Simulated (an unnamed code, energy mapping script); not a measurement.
# EuS in the rock-salt structure: exchange couplings worked by hand

A handful of total energies of EuS in the rock-salt structure fix a spin model. One order is withheld as a test.

Calculated with the unnamed code; PBE with U = 6.6 eV on Eu f, ortho-atomic projectors, strain in the xy plane +0 %; plane waves, U on orthogonalised atomic orbitals unless named otherwise, collinear spin, no spin–orbit coupling.

### Step 1. The structure

It takes space group Fm-3m (No. 225, cubic). The conventional cell has a = 6.008 Å, b = 6.008 Å, c = 6.008 Å, α = 90.00°, β = 90.00°, γ = 90.00°. Eu has 6 S at 3.00 Å nearest. S has 6 Eu at 3.00 Å nearest. rocksalt prototype, lattice guessed from radii. Farther neighbours and most contacts between anions are not listed.

Coordinates:

```cif
data_structure
_symmetry_space_group_name_H-M 'Fm-3m'
_symmetry_Int_Tables_number 225
_cell_length_a 6.0080
_cell_length_b 6.0080
_cell_length_c 6.0080
_cell_angle_alpha 90.000
_cell_angle_beta 90.000
_cell_angle_gamma 90.000
_cell_volume 216.87
loop_
_atom_site_label
_atom_site_type_symbol
_atom_site_symmetry_multiplicity
_atom_site_Wyckoff_symbol
_atom_site_fract_x
_atom_site_fract_y
_atom_site_fract_z
_atom_site_occupancy
Eu1 Eu 4 a 0.00000 0.00000 0.00000 1
S1 S 4 b 0.50000 0.00000 0.00000 1
```

This cell was built for the study (rocksalt prototype, lattice guessed from radii), not taken from an experiment; the compound need not form in this structure.

The parent cell was relaxed beforehand in the unnamed code under PBE with U = 6.9 eV on Eu f, ortho-atomic projectors, from parallel moments.

### Step 2. Two of the runs

The parallel order and one order with opposed moments, in one cell and on one mesh:

Input file input.yaml:

```yaml
crystal:
  lattice:
    - [0.0, -3.004001738, -3.004001738]
    - [0.0, 3.004001738, -3.004001738]
    - [6.008003476, 0.0, 0.0]
  atoms:
    - { symbol: Eu, position: [0.5, 0.5, 0.5], spin: 7.0 }
    - { symbol: Eu, position: [0.0, 0.0, 0.0], spin: 7.0 }
    - { symbol: S, position: [0.5, 0.5, 0.0] }
    - { symbol: S, position: [0.0, 0.0, 0.5] }
magnetization:
  spin_polarized: true
kpoints:
  mp_grid: { grid: [6, 6, 5] }
hamiltonian:
  xc: pbe
  hubbard:
    sites:
      - { species: Eu, l: f, u_eff: 6.6 }
      - { site: 0, l: f, u_eff: 6.6, starting_ns: [{ spin: up, occupation_matrix: eu1_major }, { spin: down, occupation_matrix: eu1_minor }] }
      - { site: 1, l: f, u_eff: 6.6, starting_ns: [{ spin: up, occupation_matrix: eu1_major }, { spin: down, occupation_matrix: eu1_minor }] }
    projectors: ortho-atomic
    occupation_matrices:
      eu1_major:
        matrix:
          - [0.993, 0.0, 0.0, 0.0, 0.0, 0.0, 0.0]
          - [0.0, 0.995, 0.0, 0.0, 0.0, 0.001, 0.0]
          - [0.0, 0.0, 0.995, 0.0, 0.0, 0.0, -0.001]
          - [0.0, 0.0, 0.0, 0.996, 0.0, 0.0, 0.0]
          - [0.0, 0.0, 0.0, 0.0, 0.996, 0.0, 0.0]
          - [0.0, 0.001, 0.0, 0.0, 0.0, 0.994, 0.0]
          - [0.0, 0.0, -0.001, 0.0, 0.0, 0.0, 0.994]
      eu1_minor:
        matrix:
          - [0.003, 0.0, 0.0, 0.0, 0.0, 0.0, 0.0]
          - [0.0, 0.002, 0.0, 0.0, 0.0, -0.001, 0.0]
          - [0.0, 0.0, 0.002, 0.0, 0.0, 0.0, 0.001]
          - [0.0, 0.0, 0.0, 0.001, 0.0, 0.0, 0.0]
          - [0.0, 0.0, 0.0, 0.0, 0.001, 0.0, 0.0]
          - [0.0, -0.001, 0.0, 0.0, 0.0, 0.002, 0.0]
          - [0.0, 0.0, 0.001, 0.0, 0.0, 0.0, 0.002]
scf:
  occupations: { method: fermi_dirac, width: 0.03 }
output:
  eigenvalues: true
  write_density: true
  write_potential: true
  elf: true
  volumetric_format: npy
```

The run is started by

```
dft run input.yaml --threads 4 --pin off --max-ram 8192MiB --backend cpu --events-out ev --progress --plain --runs-dir out
```

Numbers of over 12 decimals in the logs are rounded to 6 here.

The program printed:

```text
[...]
k-point 0 ↑: bands = [... 19 lower, 7.4663, 7.4663, 7.4911, 7.5223, 7.5223, 7.5225, 8.1253, 8.1253, ... 9 higher]
  k-point 1 ↑: bands = [... 19 lower, 7.4610, 7.4622, 7.4706, 7.5091, 7.5091, 7.5115, 8.0903, 8.1222, ... 9 higher]
  k-point 2 ↑: bands = [... 19 lower, 7.4584, 7.4584, 7.4784, 7.4784, 7.4837, 7.5213, 7.6847, 8.1418, ... 9 higher]
  k-point 38 ↓: bands = [... 19 lower, 13.3007, 14.3451, 14.3451, 15.0596, 15.0596, 16.1603, 16.1603, 17.0325, ... 9 higher]
Occupation matrices written to <dir>
[key lines of the parts left out:]
SCF converged after 12 iterations
Magnetization: 14.0000 μB (30.0000 up, 16.0000 down)
Free energy (F): -19345.103367 eV
Fermi energy:    9.004654 eV
```

Run time: 10 s. Hardware: 4 threads of Arm Neoverse V1, shared host; peak memory 0.6 GiB.

Edit input.yaml of step 2 so:

```diff
@@ -7,3 +7,3 @@
     - { symbol: Eu, position: [0.5, 0.5, 0.5], spin: 7.0 }
-    - { symbol: Eu, position: [0.0, 0.0, 0.0], spin: 7.0 }
+    - { symbol: Eu, position: [0.0, 0.0, 0.0], spin: -7.0 }
     - { symbol: S, position: [0.5, 0.5, 0.0] }
@@ -20,3 +20,3 @@
       - { site: 0, l: f, u_eff: 6.6, starting_ns: [{ spin: up, occupation_matrix: eu1_major }, { spin: down, occupation_matrix: eu1_minor }] }
-      - { site: 1, l: f, u_eff: 6.6, starting_ns: [{ spin: up, occupation_matrix: eu1_major }, { spin: down, occupation_matrix: eu1_minor }] }
+      - { site: 1, l: f, u_eff: 6.6, starting_ns: [{ spin: up, occupation_matrix: eu1_minor }, { spin: down, occupation_matrix: eu1_major }] }
     projectors: ortho-atomic
```

The program printed:

```text
[...]
Crystal: 4 atoms, lattice volume = 108.433 Å³
Basis set: ecut = 420 eV, 2101 PW (Γ)
Bands: 36, of which v1, the nominal top of the filled ones, is band 23 counted from 1 (22 counted from 0)
Symmetry: 8 space group operations
k-points: 39 of 180
[...]
Starting moments: Σ|m| = 14 μB on 2 of 4 sites
[...]
k-point 0 ↑: bands = [... 19 lower, 7.7247, 8.2244, 8.3299, 8.3299, 9.6722, 11.0835, 11.6151, 11.6151, ... 9 higher]
  k-point 1 ↑: bands = [... 19 lower, 7.6563, 7.8620, 8.2728, 8.2728, 9.7970, 11.4330, 11.4993, 12.0206, ... 9 higher]
  k-point 2 ↑: bands = [... 19 lower, 7.5135, 7.6271, 8.2057, 8.2057, 10.1116, 10.9236, 12.0036, 12.6483, ... 9 higher]
  k-point 38 ↓: bands = [... 19 lower, 7.5375, 7.5499, 7.5499, 7.6906, 11.4459, 11.4459, 13.1375, 13.1375, ... 9 higher]
Occupation matrices written to <dir>
[key lines of the parts left out:]
SCF converged after 13 iterations
Magnetization: -0.0000 μB (23.0000 up, 23.0000 down)
Free energy (F): -19345.092807 eV
Fermi energy:    9.005608 eV
```

The job ended after 8.6 s (4 threads; peak memory 0.63 GiB; 32 s of CPU time).

At zero occupation width the energies are -19345.10337 and -19345.09281 eV for 2 Eu atoms, so ΔE = 1000 × (-19345.09281 − (-19345.10337)) / 2 = 5.28 meV a magnetic atom.

### Step 3. The orders used, and who is opposed

Each order is measured in this way from the parallel run of its own cell. n counts, for a mean magnetic atom, the neighbours of each shell whose moment is opposed.

| order | ΔE (meV) | n at 4.25 Å (of 12) | n at 6.01 Å (of 6) |
| --- | --- | --- | --- |
| compensated +− in cell A | 5.28 | 8 | 0 |
| compensated +− in cell B | 2.60 | 6 | 6 |
| uncompensated ++− in cell C | ? | 6.67 | 2.67 |

Wanted: the couplings, and ΔE of the order “uncompensated ++− in cell C”.

### Step 4. The equations

With E = −Σ J e·e over ordered pairs of unit vectors, an atom's energy is −Σ J (z − 2n), since each opposed neighbour turns +1 into −1. Against the parallel order, ΔE = 2 Σ n J:

- 16 J₁ = 5.28
- 12 J₁ + 12 J₂ = 2.60

Cramer's rule: the determinant of the left side is D = 192; with the column of each J replaced by the energies it is D₁ = 63.36 and D₂ = -21.76. So J₁ = 0.33 meV and J₂ = -0.113 meV.

### Step 5. The order left out

ΔE = 13.34 × (0.33) + 5.34 × (-0.113) = 3.80 meV.

### Step 6. Mean-field temperature

In the lowest order (parallel) a spin feels the field h = 2 J₀ m with J₀ = Σ J (z − 2n) = (0.33) × (12) + (-0.113) × (6) = 3.28 meV. For classical unit spins m ≈ h/3k_BT near the transition, so k_BT = 2 J₀/3 and T = 2 × 3.28 / (3 × 0.08617) = 25.4 K.

### Step 7. What came out

```json
{
 "J₁, Eu–Eu at 4.25 Å": "0.33 meV",
 "J₂, Eu–Eu at 6.01 Å": "-0.113 meV",
 "ΔE predicted for the withheld order": "3.80 meV",
 "ΔE of the withheld run": "3.83 meV",
 "mean-field temperature by hand": "25.4 K"
}
```

What this shows: The hand solution predicts 3.80 meV and the withheld run gave 3.83 meV, a miss of 0.03 meV on a scale of 5.28 meV, so these shells carry the energies well. A least-squares fit to all 5 orders gives 0.330, -0.114 and 8.0e-4 meV, with a third shell at 7.36 Å that the hand model leaves out. The least-squares couplings give 25.5 K in mean field and 18.1 K by Monte Carlo, which keeps the fluctuations. This set was picked because its moments stay put and its equations are well conditioned; many sets are less well behaved. Shells left out of the hand model add to these values wherever the orders used reverse them, so each J is partly a sum. A fit with one more shell, at 8.50 Å, gives 0.33, -0.11, 6.4e-4 and 0.0031 meV and 25.6 K in mean field. The cell was built from a prototype and relaxed; a distortion that needs a larger cell, or another structure that the compound may prefer, is not captured.

22 further runs of the session are left out of this account and of its counts and ranges: runs hit by known faults of a program or its files, repeats, responses too ill-conditioned to give a U, cells squeezed past sense, harmless faults, or fits whose shells could not be counted again from the structure.

[Logs and program files are shortened in this print: banners, set-up blocks, solver, clock and traceback lines can be left out without a mark of their own.]

[Logs are printed without paths, hosts, clocks, repeated set-up lines and the standing remarks that a program may print on its own settings, such as how far it seeks lower states.]

[Hosts, paths, dates, database ids (printed as entryN), source tags and the programs' standing remarks are cut or masked in the printed files.]

[Where a cell is said to come from a database of computed structures, the database is the Materials Project.]
